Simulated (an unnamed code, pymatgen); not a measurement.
# Y2MnNi2: calculated diffraction lines

Space group Cmmm (no. 65), a = 3.7898 Å, b = 13.1322 Å, c = 3.6855 Å.

```csv
site,atom,x,y,z
4j,Y,0,0.3708,1/2
4i,Ni,1/2,0.3046,0
2a,Mn,0,0,0
```

The structure is made up (other elements in a known structure type) and was relaxed with DFT (PBEsol) in that symmetry; it need not be stable.

Predict the lines for neutrons of λ = 1.494 Å, 10° to 70° (the 25 strongest lines), with no thermal factor.

```
2θ (°)   d (Å)      I  hkl
13.065  6.5661   76.4  020
23.677  3.6412    6.3  110
26.304  3.2830   10.5  040
26.881  3.2138   31.6  021
30.225  2.8652    6.5  130
33.523  2.5902   22.6  111
35.482  2.4514   13.1  041
38.566  2.2620  100.0  131
40.491  2.1587   28.3  150
46.434  1.8949   17.2  200
47.285  1.8627    3.3  151
47.829  1.8427   16.3  002
48.448  1.8206   12.8  220
49.800  1.7742   12.2  022
52.757  1.6813   24.5  170
54.043  1.6442    2.8  112
54.152  1.6411    5.8  240
54.470  1.6323   17.8  221
55.403  1.6069    5.5  042
57.629  1.5499    4.2  132
59.757  1.4995   31.2  081
59.770  1.4992   10.8  241
64.415  1.4015   26.4  152
66.540  1.3617    2.1  190
68.867  1.3211   18.6  202
```

The strongest lines are 131 at 38.57°, 020 at 13.06° and 021 at 26.88°. Calculated with pymatgen: kinematic powder neutron diffraction, constant wavelength, bound coherent scattering lengths of natural elements, Lorentz factor 1/(sin² θ cos θ), nuclear scattering alone.

Intensity goes as |F|² × multiplicity × Lorentz factor, with F = Σ b exp(−B s²) × Σ exp 2πi(hx + ky + lz) over the elements, s = sin θ/λ (b in fm):

| hkl | s (Å⁻¹) | Y: b·T × phase sum | Ni: b·T × phase sum | Mn: b·T × phase sum | abs F | m | L | I |
| --- | --- | --- | --- | --- | --- | --- | --- | --- |
| 131 | 0.221 | 7.75 × (-3.05) | 10.30 × (-3.43) | -3.73 × (2.00) | 66.4 | 8 | 9.7 | 100.0 |
| 040 | 0.152 | 7.75 × (-3.98) | 10.30 × (0.79) | -3.73 × (2.00) | 30.1 | 2 | 19.8 | 10.5 |
| 022 | 0.282 | 7.75 × (-0.21) | 10.30 × (-3.10) | -3.73 × (2.00) | 41.0 | 4 | 6.2 | 12.2 |

For 131, |F| is 83 % of what all atoms in phase would give; for 040 it is 38 %.

What the underlying runs cost (Y2MnNi2), all on 4 threads of Arm Neoverse V1, shared host:

| program | run | level | atoms | k-mesh | cutoff | wall time |
| --- | --- | --- | --- | --- | --- | --- |
| pymatgen | neutron powder pattern | – | – | – | – | 1.4 s |
| unnamed code | cell relaxation | PBEsol, spin-polarised | 5 | 8×8×8 | 420 eV | 2.4 min |

[Logs are printed without paths, hosts, clocks, repeated set-up lines and the standing remarks that a program may print on its own settings, such as how far it seeks lower states.]

[A formula made up here can match a known compound.]
